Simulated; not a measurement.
# The alpha-In2Te3 ferroelectric layer monolayer under a gate

How does the alpha-In2Te3 ferroelectric layer monolayer take up charge from its gate?

Main program and level: unnamed code; plane-wave DFT, PBE-D3(BJ), built-in PAW, in the first sound run; inputs show where later runs differ.

### 1. Starting point

The cell holds 5 atoms: 3 Te and 2 In. Cell: a = 4.400 Å, b = 4.400 Å, c = 45.752 Å, α = 90.0°, β = 90.0°, γ = 120.0°. Vacuum lies along c.

As a file:

```cif
data_structure
_symmetry_space_group_name_H-M 'P 1'
_symmetry_Int_Tables_number 1
_cell_length_a 4.4000
_cell_length_b 4.4000
_cell_length_c 45.7524
_cell_angle_alpha 90.000
_cell_angle_beta 90.000
_cell_angle_gamma 120.000
_cell_volume 767.10
loop_
_atom_site_label
_atom_site_type_symbol
_atom_site_fract_x
_atom_site_fract_y
_atom_site_fract_z
_atom_site_occupancy
Te1 Te 0.00000 0.00000 0.41965 1
In2 In 0.33333 0.66667 0.45112 1
Te3 Te 0.33333 0.66667 0.51232 1
In4 In 0.66667 0.33333 0.55303 1
Te5 Te 0.00000 0.00000 0.58035 1
```

### 2. Relaxation

The starting cell is a guess, so the in-plane lattice and the atoms are relaxed first, with the slab cut off from its images along the normal.

The input, input.yaml:

```yaml
crystal:
  lattice:
    - [4.4, 0.0, 0.0]
    - [-2.2, 3.8105117767, 0.0]
    - [0.0, 0.0, 45.7523847111]
  atoms:
    - { symbol: Te, position: [0.0, 0.0, 0.4196502569] }
    - { symbol: In, position: [0.3333333333, 0.6666666667, 0.4511199784] }
    - { symbol: Te, position: [0.3333333333, 0.6666666667, 0.5123189742] }
    - { symbol: In, position: [0.6666666667, 0.3333333333, 0.5530287628] }
    - { symbol: Te, position: [0.0, 0.0, 0.5803497431] }
  periodic: [true, true, false]
kpoints:
  mp_grid: { grid: [12, 12, 1] }
hamiltonian:
  xc: pbe
  dispersion: d3bj
scf:
  occupations: { method: fermi_dirac, width: 0.05 }
  convergence: { dr2_threshold: 1.0e-09 }
relax:
  f_tol: 0.004
  max_steps: 90
  cell: {}
output:
  write_potential: true
  write_density: true
  volumetric_format: npy
```

On the command line:

```sh
$ dft run input.yaml --threads 4 --pin off --max-ram 16384MiB --backend cpu --events-out ev --progress --plain --runs-dir out
```

Numbers of over 12 decimals in the logs are rounded to 6 here.

What it wrote:

```text
Warning: relax.cell: scf.convergence.dr2_threshold = 1e-9 eV is looser than the 1.66054889835e-10 eV advised for a relaxation that steers and ends on the stress (1e-10 eV for each atom of the cell: 5, times the square of relax.cell.stress_2d_tol = 0.05 N/m over 17.4 Å (the atoms' height at the walk's start and 5 Å past either face), 2.881e-2 GPa, over a crystal's default 0.05). What an SCF threshold leaves in a stress goes as its square root, and in the free energy as the threshold itself, and one threshold admits the most on a small cell: [figures from the program's tests cut] Set scf.convergence.dr2_threshold to 1.66054889835e-10 eV or tighter. [rest of the remark cut]
Engine: dft, aarch64-unknown-linux-gnu
Pseudopotentials: kind: paw
Pseudopotential: Te, paw, valence charge 16, recommended cutoff 420 eV (normal), Te.paw
Pseudopotential: In, paw, valence charge 13, recommended cutoff 420 eV (normal), In.paw
Functional definition: PBE
  parameter kappa = 0.804
  parameter beta = 0.066725
  exchange = pbe_x(kappa = kappa, mu = beta*pi^2/3)
  correlation = pbe_c(beta = beta)
Crystal: 5 atoms, lattice volume = 767.096 Å³
Basis set: ecut = 420 eV, 15135 PW (Γ), exchange–correlation on 60×60×640 points (8 copies of the dense FFT grid, shifted against one another)
Bands: 45, of which v1, the nominal top of the filled ones, is band 37 counted from 1 (36 counted from 0)
Symmetry: 6 space group operations
Space group: P3m1 (ITA 156), of the structure as read, at distance tolerance 9.2e-5 Å
k-points: 19 of 144 (time reversal used)
Non-local potential: Te, projectors of the file, l = 0: 2, l = 1: 2, l = 2: 2, l = 3: 2
Non-local potential: In, projectors of the file, l = 0: 2, l = 1: 2, l = 2: 2, l = 3: 2
PAW form: soft (Blöchl's): semilocal exchange-correlation on the pseudo side does not see the compensation charge
PAW one-centre angular grid: Te, 590 points (default); XC on 64 Gauss nodes
PAW one-centre angular grid: In, 590 points (default); XC on 64 Gauss nodes
Initial density: superposition of atomic densities (neutral atoms: chi_scale 0, normalization atom), corrected by the library's trained network
Initial wavefunctions: pseudopotential atomic-orbital guess
Functional: x = pbe(κ = 0.804, μ = 0.219515), c = pbe(β = 0.066725)
SCF iter   1: F=—  HF=-32138.142026 eV  |F-HF|=—  |Δ(HF+E_count)|=         —  Δρ=8.70e-4  dr2=6.58e-2  ethr=1.77e-3  ⟨swp⟩=13.3  Hψ=5094  notcnv=0  defer=22
preconditioner: auto → Resta (q_TF=auto, 1.848 Å⁻¹)  ε∞=1.5  [insulator: Δε(μ)=0.755 eV  Ē_g=12.727 eV  σ=0.050 eV  W_gap=1.00  n_scr=104 (ndim 8)  ℏωp=8.9 eV  f_vac=0.752  D(μ)=0.00/eV (n_scr^D=0)  ε∞_Penn≈1.5  vacuum switching on, ρ_ref=1.2e-2 e/Å³]
SCF iter   2: F=—  HF=-32138.176961 eV  |F-HF|=—  |Δ(HF+E_count)|=   3.49e-2  Δρ=1.62e-3  dr2=6.50e-1  ethr=8.89e-5  ⟨swp⟩=5.7  Hψ=2096  notcnv=0  defer=33
SCF iter   3: F=—  HF=-32138.133873 eV  |F-HF|=—  |Δ(HF+E_count)|=   4.31e-2  Δρ=4.46e-4  dr2=3.23e-2  ethr=8.89e-5  ⟨swp⟩=4.9  Hψ=1716  notcnv=0  defer=41
SCF iter   4: F=—  HF=-32138.131710 eV  |F-HF|=—  |Δ(HF+E_count)|=   2.16e-3  Δρ=2.32e-4  dr2=1.24e-3  ethr=4.36e-5  ⟨swp⟩=2.3  Hψ=1051  notcnv=0  defer=39
SCF iter   5: F=—  HF=-32138.131825 eV  |F-HF|=—  |Δ(HF+E_count)|=   1.15e-4  Δρ=1.07e-4  dr2=1.16e-4  ethr=1.67e-6  ⟨swp⟩=3.1  Hψ=1282  notcnv=0  defer=39
SCF iter   6: F=—  HF=-32138.131916 eV  |F-HF|=—  |Δ(HF+E_count)|=   9.06e-5  Δρ=3.97e-5  dr2=2.33e-5  ethr=1.56e-7  ⟨swp⟩=2.9  Hψ=1568  notcnv=0  defer=39
SCF iter   7: F=—  HF=-32138.131925 eV  |F-HF|=—  |Δ(HF+E_count)|=   9.77e-6  Δρ=1.35e-5  dr2=2.28e-6  ethr=3.15e-8  ⟨swp⟩=2.6  Hψ=1363  notcnv=0  defer=39
SCF iter   8: F=—  HF=-32138.132029 eV  |F-HF|=—  |Δ(HF+E_count)|=   1.03e-4  Δρ=4.56e-6  dr2=2.89e-7  ethr=3.08e-9  ⟨swp⟩=2.8  Hψ=1592  notcnv=0  defer=39
SCF iter   9: F=—  HF=-32138.132029 eV  |F-HF|=—  |Δ(HF+E_count)|=   1.92e-7  Δρ=1.97e-6  dr2=3.96e-8  ethr=3.90e-10  ⟨swp⟩=3.1  Hψ=1736  notcnv=0  defer=39
SCF iter  10: F=—  HF=-32138.132029 eV  |F-HF|=—  |Δ(HF+E_count)|=   9.97e-8  Δρ=5.96e-7  dr2=3.21e-9  ethr=5.35e-11  ⟨swp⟩=3.8  Hψ=1906  notcnv=0  defer=39
SCF iter  11: F=-32138.132029 eV  HF=-32138.132029 eV  |F-HF|=1.16e-9  |Δ(HF+E_count)|=   7.86e-9  Δρ=1.73e-7  dr2=7.86e-10  ethr=1.35e-12  ⟨swp⟩=11.1  Hψ=5666  notcnv=0
SCF 1 converged in 11 iterations: F = -32138.132029 eV  dr2 = 7.86e-10
  greatest PAW one-centre occupation: 0.998 electrons in one spin orbital (limit 2), on the Te atom at site 2 (counted from 0), in its partial waves of l = 2
relax step   1: F+E_penalty+E_count = -32138.13202894 eV  Δ(F+E_penalty+E_count) = +0.000e0 eV  max|allowed force component| = 1.133e0 eV/Å  Δτ_max = 0.0000 Å  P = -0.642 N/m  Ω = 767.096 Å³  fix = [c, alpha, beta]  reactions: c -0.000 N/m  (11 SCF iters, accepted)
Crystal: 5 atoms, lattice volume = 758.779 Å³
Basis set: ecut = 420 eV, 14955 PW (Γ), exchange–correlation on 60×60×640 points (8 copies of the dense FFT grid, shifted against one another)
Initial density: handed on by an earlier stage of this run
Initial wavefunctions: those handed on with the density
iter 1 solved again at ethr=8.98e-4 eV; its pass at ethr=3.10e-3 eV (dr2=6.65e-1 eV) is discarded
SCF iter   1: F=—  HF=-32138.292633 eV  |F-HF|=—  |Δ(HF+E_count)|=         —  Δρ=3.55e-3  dr2=6.70e-1  ethr=8.98e-4  ⟨swp⟩=2.4  Hψ=4889  notcnv=0
preconditioner: auto → Resta (q_TF=auto, 1.851 Å⁻¹)  ε∞=1.5  [insulator: Δε(μ)=0.673 eV  Ē_g=12.728 eV  σ=0.050 eV  W_gap=1.00  n_scr=92 (ndim 8)  ℏωp=8.9 eV  f_vac=0.751  D(μ)=0.01/eV (n_scr^D=0)  ε∞_Penn≈1.5  vacuum switching on, ρ_ref=1.2e-2 e/Å³]
SCF iter   2: F=—  HF=-32139.174711 eV  |F-HF|=—  |Δ(HF+E_count)|=   8.82e-1  Δρ=1.07e-2  dr2=4.25e1  ethr=8.98e-4  ⟨swp⟩=5.6  Hψ=2523  notcnv=0  defer=43  recentre
preconditioner: auto → LDOS  [metal: Δε(μ)=0.043 eV  Ē_g=12.451 eV  σ=0.050 eV  W_gap=0.21  n_scr=92 (ndim 8)  ℏωp=8.9 eV  f_vac=0.751  D(μ)=4.30/eV (n_scr^D=14)  β→1.0]
SCF iter   3: F=—  HF=-32138.270806 eV  |F-HF|=—  |Δ(HF+E_count)|=   9.04e-1  Δρ=2.92e-3  dr2=5.07e-1  ethr=8.98e-4  ⟨swp⟩=5.7  Hψ=1653  notcnv=0  defer=34
SCF iter   4: F=—  HF=-32138.235283 eV  |F-HF|=—  |Δ(HF+E_count)|=   3.55e-2  Δρ=2.30e-3  dr2=1.55e-1  ethr=6.85e-4  ⟨swp⟩=3.3  Hψ=1243  notcnv=0  defer=43
SCF iter   5: F=—  HF=-32138.213595 eV  |F-HF|=—  |Δ(HF+E_count)|=   2.17e-2  Δρ=8.39e-4  dr2=3.13e-2  ethr=2.10e-4  ⟨swp⟩=4.7  Hψ=1416  notcnv=0  defer=46
SCF iter   6: F=—  HF=-32138.214884 eV  |F-HF|=—  |Δ(HF+E_count)|=   1.29e-3  Δρ=4.49e-4  dr2=5.83e-2  ethr=4.23e-5  ⟨swp⟩=3.6  Hψ=1518  notcnv=0  defer=33
[...]
SCF iter  11: F=-32138.294531 eV  HF=-32138.294531 eV  |F-HF|=1.46e-11  |Δ(HF+E_count)|=   1.46e-9  Δρ=1.62e-7  dr2=3.38e-10  ethr=1.35e-12  ⟨swp⟩=11.3  Hψ=5752  notcnv=0
SCF 3 converged in 11 iterations: F = -32138.294531 eV  dr2 = 3.38e-10
relax step   3: F+E_penalty+E_count = -32138.29453068 eV  Δ(F+E_penalty+E_count) = -8.387e-2 eV  max|allowed force component| = 5.750e-2 eV/Å  Δτ_max = 0.1089 Å  P = -0.634 N/m  Ω = 754.720 Å³  energy of the carried Pulay correction = +5.324e-4 eV  fix = [c, alpha, beta]  reactions: c -0.000 N/m  (11 SCF iters, accepted)
[...]
relax step   4: F+E_penalty+E_count = -32138.29934919 eV  Δ(F+E_penalty+E_count) = -4.819e-3 eV  max|allowed force component| = 3.354e-2 eV/Å  Δτ_max = 0.0208 Å  P = -0.282 N/m  Ω = 747.162 Å³  energy of the carried Pulay correction = +8.647e-4 eV  fix = [c, alpha, beta]  reactions: c -0.000 N/m  (10 SCF iters, accepted)
[...]
relax step   5: F+E_penalty+E_count = -32138.30055202 eV  Δ(F+E_penalty+E_count) = -1.203e-3 eV  max|allowed force component| = 9.361e-3 eV/Å  Δτ_max = 0.0032 Å  P = +0.014 N/m  Ω = 742.337 Å³  energy of the carried Pulay correction = +1.080e-3 eV  fix = [c, alpha, beta]  reactions: c +0.000 N/m  (9 SCF iters, accepted)
[...]
relax step   6: F+E_penalty+E_count = -32138.30055725 eV  Δ(F+E_penalty+E_count) = -5.225e-6 eV  max|allowed force component| = 4.522e-3 eV/Å  Δτ_max = 0.0015 Å  P = +0.003 N/m  Ω = 742.390 Å³  energy of the carried Pulay correction = +1.077e-3 eV  fix = [c, alpha, beta]  reactions: c +0.000 N/m  (7 SCF iters, accepted)
[...]
relax step   7: F+E_penalty+E_count = -32138.30055779 eV  Δ(F+E_penalty+E_count) = -5.393e-7 eV  max|allowed force component| = 3.987e-4 eV/Å  Δτ_max = 0.0003 Å  P = +0.001 N/m  Ω = 742.402 Å³  energy of the carried Pulay correction = +1.077e-3 eV  fix = [c, alpha, beta]  reactions: c +0.000 N/m  (6 SCF iters, accepted)
Initial wavefunctions: pseudopotential atomic-orbital guess (no wavefunctions were taken with the density)
iter 1 solved again at ethr=1.39e-6 eV; its pass at ethr=3.10e-3 eV (dr2=1.03e-3 eV) is discarded
SCF iter   1: F=—  HF=-32138.299375 eV  |F-HF|=—  |Δ(HF+E_count)|=         —  Δρ=2.15e-5  dr2=6.47e-7  ethr=1.39e-6  ⟨swp⟩=4.7  Hψ=8037  notcnv=0
eigensolver tolerance schedule: the retry pair's looser diagonalisation over-reported the residual by 1591.83 of it (diagonalisation noise at 2.51 of the residual, at the tolerance the schedule requests for it); recorded, not acted on — ethr = c·dr2/N_el stays at c = 1.0e-1
preconditioner: auto → Resta (q_TF=auto, 1.858 Å⁻¹)  ε∞=1.5  [insulator: Δε(μ)=0.717 eV  Ē_g=12.780 eV  σ=0.050 eV  W_gap=1.00  n_scr=92 (ndim 8)  ℏωp=9.0 eV  f_vac=0.751  D(μ)=0.00/eV (n_scr^D=0)  ε∞_Penn≈1.5  vacuum switching on, ρ_ref=1.2e-2 e/Å³]
SCF iter   2: F=—  HF=-32138.299489 eV  |F-HF|=—  |Δ(HF+E_count)|=   1.14e-4  Δρ=9.92e-6  dr2=1.82e-7  ethr=8.74e-10  ⟨swp⟩=4.3  Hψ=2692  notcnv=0
SCF iter   3: F=—  HF=-32138.299489 eV  |F-HF|=—  |Δ(HF+E_count)|=   2.33e-7  Δρ=3.58e-6  dr2=5.56e-7  ethr=2.46e-10  ⟨swp⟩=3.4  Hψ=1647  notcnv=0
SCF iter   4: F=—  HF=-32138.299489 eV  |F-HF|=—  |Δ(HF+E_count)|=   5.31e-8  Δρ=2.84e-6  dr2=1.19e-6  ethr=2.46e-10  ⟨swp⟩=2.3  Hψ=1267  notcnv=0
SCF iter   5: F=—  HF=-32138.299489 eV  |F-HF|=—  |Δ(HF+E_count)|=   7.29e-8  Δρ=1.01e-6  dr2=3.31e-8  ethr=2.46e-10  ⟨swp⟩=2.2  Hψ=990  notcnv=0
SCF iter   6: F=—  HF=-32138.299489 eV  |F-HF|=—  |Δ(HF+E_count)|=   2.95e-9  Δρ=3.89e-7  dr2=1.35e-9  ethr=4.47e-11  ⟨swp⟩=2.4  Hψ=1221  notcnv=0
SCF iter   7: F=-32138.299489 eV  HF=-32138.299489 eV  |F-HF|=6.91e-11  |Δ(HF+E_count)|=  4.00e-10  Δρ=1.63e-7  dr2=2.36e-10  ethr=1.35e-12  ⟨swp⟩=14.1  Hψ=6183  notcnv=0
SCF 8 converged in 7 iterations: F = -32138.299489 eV  dr2 = 2.36e-10
relax step   8: F+E_penalty+E_count = -32138.29948942 eV  Δ(F+E_penalty+E_count) = +1.068e-3 eV  max|allowed force component| = 4.541e-4 eV/Å  Δτ_max = 0.0000 Å  P = -0.001 N/m  Ω = 742.402 Å³  fix = [c, alpha, beta]  reactions: c -0.000 N/m  stress off target by 6.56e-4 N/m on what of the cell is left free  SCF on the basis re-selected at this cell (its energy is not comparable with the rows above)  (7 SCF iters)
basis re-selected at this cell: Δ(F+E_penalty+E_count) = +1.068e-3 eV, ΔP = -0.001 N/m vs the last step (what re-selecting the basis moved, of the pressure what is left beyond the Pulay correction that the steps carried, after the strain that the cell walked since its last selection, with what the two solves' SCF thresholds leave and, on support functions, any second-order correction that the steps lacked; it is no m [...]
WARN: The input density's exchange-correlation potential varies sharply where the density is thin. Do not read a vacuum level from v_tot or v_xc, or from such a field of the output density. On a cell that repeats whose density bears no net charge and no dipole along the vacuum's axis use v_es (v_loc + v_h of the components); under efield.dipole_correction with no amplitude use v_es + v_field, which holds any external [...]
SCF converged after 7 iterations
Free energy (F): -32138.299489 eV
Harris-Foulkes:  -32138.299489 eV  (|F-HF|=6.91e-11)
Internal energy: -32138.299432 eV  (E = F + TS)
E sigma→0 (E₀):  -32138.299461 eV
Entropy (-TS):   -0.000058 eV (-0.012 meV/atom)
Fermi energy:    -4.622461 eV
--- Per-component energies (eV) ---
  E_band       = -1859.647560
  E_kinetic    = 1026.400982
  E_local      = -256793.772652  (includes V_loc(G=0)·N_el)
  E_nonlocal   = -195.007245
  E_hartree    = 128180.764443
  E_xc         = -801.683325
  E_vxc        = -508.629568  (∫ρ·V_xc dr)
  E_paw        = -22299.093351  (= ΣΔE_a)
  E_vpaw       = -1750.169366  (= ΣTr[D̂ρ^β])
  E_aug_tail   = -0.000520  (compensation charges beyond the density's cutoff)
  E_ewald      = 118745.503954
  E_disp       = -1.411719  (pairwise vdW)
  E_smearing   = -0.000058  (= −TS)
  E_closure    = -0.000000  (closes the sum)
  Σ components = -32138.299489   (vs F -32138.299489, Δ=0.00e0)
--- Forces (eV/Å), atoms counted from 1 ---
  atom   1  Te    -0.00000000    -0.00000000    -0.00000914
  atom   2  In     0.00000000     0.00000000     0.00024630
  atom   3  Te    -0.00000000    -0.00000000    -0.00045368
  atom   4  In     0.00000000     0.00000000     0.00001472
  atom   5  Te     0.00000000     0.00000000     0.00020404
  max |Σ_I F_I| component: 2.24e-6 eV/Å
--- 2D stress c σ (N/m, compression-positive) ---
       -0.000656      -0.000000      -0.000000
       -0.000000      -0.000656       0.000000
       -0.000000       0.000000      -0.000000
  P = ½ c Tr σ = -0.0007 N/m
--- Band table (eV; the first three rows and the last of 19) ---
  k-point 0: bands = [... 33 lower, -5.3817, -5.3817, -5.1394, -5.1394, -4.2993, -3.4906, -2.0191, -1.4097, ... 4 higher]
  k-point 1: bands = [... 33 lower, -5.8437, -5.5943, -5.3729, -5.0491, -3.9571, -3.1600, -1.7727, -1.6301, ... 4 higher]
  k-point 2: bands = [... 33 lower, -6.1906, -5.9446, -5.8138, -5.0160, -3.6219, -2.9349, -2.0622, -1.3133, ... 4 higher]
  k-point 18: bands = [... 33 lower, -7.4138, -7.1056, -6.7075, -5.5200, -3.5422, -3.3618, -1.8420, -1.0241, ... 4 higher]
  the weakly bound empty levels are not read free of the cell's end (no_gap_told)
--- Relaxed structure (7 steps of the walk, 7 accepted, 1 SCFs on fresh bases) ---
  F+E_penalty+E_count = -32138.29948942 eV   max|allowed force component| = 4.541e-4 eV/Å   (the final SCF, on the basis selected at the relaxed cell)
  cell:  # Å, volume = 742.4018 Å³
    - [4.328599, 0.0, 0]
    - [-2.164299, 3.748676, 0]
    - [0, 0, 45.7523847111]
  atoms:
    - { symbol: Te, position: [-1.3656693990059541e-17, -3.3306690739077814e-17, 0.421140] }
    - { symbol: In, position: [0.333333, 0.666667, 0.451369] }
    - { symbol: Te, position: [0.333333, 0.666667, 0.511129] }
    - { symbol: In, position: [0.666667, 0.333333, 0.550189] }
    - { symbol: Te, position: [-1.303973063153311e-17, -3.3306690739077814e-17, 0.582641] }
```

Run time: 2.8 min. Hardware: 4 threads of Arm Neoverse V1, shared host; peak memory 1.4 GiB.

Step by step:

| step | energy less that of the first step (eV) | largest force component (eV/Å) | volume (Å³) |
| --- | --- | --- | --- |
| 1 | 0.0000 | 1.1332 | 767.10 |
| 2 | -0.0786 | 0.8430 | 758.78 |
| 3 | -0.1625 | 0.0575 | 754.72 |
| 4 | -0.1673 | 0.0335 | 747.16 |
| 5 | -0.1685 | 0.0094 | 742.34 |
| 6 | -0.1685 | 0.0045 | 742.39 |
| 7 | -0.1685 | 0.0004 | 742.40 |
| 8* | -0.1675 | 0.0005 | 742.40 |

Relaxation steps marked * repeat the geometry before them on a plane-wave basis chosen anew for their cell, so energy and pressure can jump there.

The run keeps the 6 symmetry operations that it works with, so distortions that break them were not tested.

| cell as run | before | after | change |
| --- | --- | --- | --- |
| a (Å) | 4.400 | 4.329 | -1.6 % |
| b (Å) | 4.400 | 4.329 | -1.6 % |

The atoms that moved most (Å, along periodic axes as changes of fractional coordinates times the final cell, across vacuum about the mean position):

| atom | dx | dy | dz | length |
| --- | --- | --- | --- | --- |
| In4 | 0.000 | 0.000 | -0.130 | 0.130 |
| Te5 | 0.000 | 0.000 | 0.105 | 0.105 |
| Te1 | 0.000 | 0.000 | 0.068 | 0.068 |
| Te3 | 0.000 | 0.000 | -0.054 | 0.054 |
| In2 | 0.000 | 0.000 | 0.011 | 0.011 |

The relaxed structure:

```xyz
5
Lattice="4.3286 0.0000 0.0000 -2.1643 3.7487 0.0000 0.0000 0.0000 45.7524" Properties=species:S:1:pos:R:3
Te    0.0000    0.0000   19.2681
In    0.0000    2.4991   20.6512
Te    0.0000    2.4991   23.3854
In    2.1643    1.2496   25.1725
Te    0.0000    0.0000   26.6572
```

The lattice constant a goes from 4.400 to 4.329 Å.

(Continued in part 2 of 3.)

[Logs are printed without paths, hosts, clocks, repeated set-up lines and the standing remarks that a program may print on its own settings, such as how far it seeks lower states.]

[Hosts, paths, dates, database ids (printed as entryN), source tags and the programs' standing remarks are cut or masked in the printed files.]

[Maps of the electrostatic potential energy from the program leave out the sawtooth potential of an applied field or a dipole correction, so their vacuum need not be flat; planar profiles and work functions include it.]
